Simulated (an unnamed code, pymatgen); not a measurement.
**What cell gives these lines?**

Radiation: Cu Kα (mean) X-rays, λ = 1.54184 Å. One phase. Its formula is Na3Sr.

Simulated with pymatgen: kinematic powder X-ray diffraction, neutral independent atoms without anomalous dispersion, Lorentz-polarisation factor of an unpolarised beam without monochromator; no thermal factor. Listed are lines of intensity 0.1 or more between 0° and 55°.

```tsv
2θ (°)	d (Å)	I
12.970	6.8256	13.4
19.265	4.6072	49.5
22.563	3.9408	21.1
26.110	3.4128	23.5
28.591	3.1222	25.1
29.835	2.9947	100.0
31.510	2.8392	3.3
34.774	2.5798	5.7
36.724	2.4472	12.1
37.728	2.3844	13.8
39.103	2.3036	15.8
39.612	2.2752	4.7
42.277	2.1377	0.5
45.563	1.9909	5.3
45.615	1.9888	5.2
46.065	1.9704	19.0
48.062	1.8931	1.1
49.576	1.8388	5.0
50.369	1.8117	8.4
51.421	1.7770	20.6
53.716	1.7064	2.9
```

**Task.** Index the lines, give the cell and say what the absences tell of the space group.

The lines index on hexagonal axes, where 1/d² = 4(h² + hk + k²)/(3a²) + l²/c². Least squares over the listed lines gives 4/(3a²) = 0.021464 and 1/c² = 0.025647 Å⁻².

| 2θ (°) | 1/d² obs | hkl | 1/d² calc |
| --- | --- | --- | --- |
| 12.970 | 0.02146 | 100 | 0.02146 |
| 19.265 | 0.04711 | 101 | 0.04711 |
| 22.563 | 0.06439 | 110 | 0.06439 |
| 26.110 | 0.08585 | 200 | 0.08586 |
| 28.591 | 0.10259 | 002 | 0.10259 |
| 29.835 | 0.11150 | 201 | 0.11150 |
| 31.510 | 0.12405 | 102 | 0.12405 |
| 34.774 | 0.15025 | 210 | 0.15025 |
| 36.724 | 0.16698 | 112 | 0.16698 |
| 37.728 | 0.17590 | 211 | 0.17590 |
| 39.103 | 0.18844 | 202 | 0.18844 |
| 39.612 | 0.19318 | 300 | 0.19318 |
| 42.277 | 0.21882 | 301 | 0.21882 |
| 45.563 | 0.25229 | 103 | 0.25228 |
| 45.615 | 0.25283 | 212 | 0.25284 |
| 46.065 | 0.25757 | 220 | 0.25757 |
| 48.062 | 0.27904 | 310 | 0.27904 |
| 49.576 | 0.29577 | 302 | 0.29576 |
| 50.369 | 0.30468 | 311 | 0.30468 |
| 51.421 | 0.31667 | 203 | 0.31668 |
| 53.716 | 0.34343 | 400 | 0.34343 |

Cell: a = 7.8815 Å, c = 6.2443 Å; volume 335.9 Å³.

In the true structure no condition holds for general hkl: the lattice is primitive. Further conditions: hhl: l=2n (conditions on zones mark glide planes, those on rows screw axes). Absences alone leave P31c, P-31c, P6_3mc, P-62c and P6_3/mmc; intensities must choose among them.

In the model, 2 formula units of Na3Sr fill the cell, 42.0 Å³ a site, density 1.55 g/cm³.

The pattern was computed from this structure, Na3Sr, P6_3/mmc (no. 194):

```
site  atom       x       y    z
  2d    Sr     1/3     2/3  3/4
  6h    Na  0.1583  0.3165  1/4
```

A made-up structure: cell and coordinates come from a PBE relaxation of a made-up starting structure.

Run times and hardware (Na3Sr), all on 4 threads of AMD EPYC 7B13 (Zen 3), shared host:

| program | run | level | atoms | k-mesh | cutoff | wall time |
| --- | --- | --- | --- | --- | --- | --- |
| pymatgen | X-ray powder pattern | – | – | – | – | 1.4 s |
| unnamed code | cell relaxation | PBE | 8 | 4×4×5 | 420 eV | 9 s |

[Logs are printed without paths, hosts, clocks, repeated set-up lines and the standing remarks that a program may print on its own settings, such as how far it seeks lower states.]

[A formula made up here can match a known compound.]
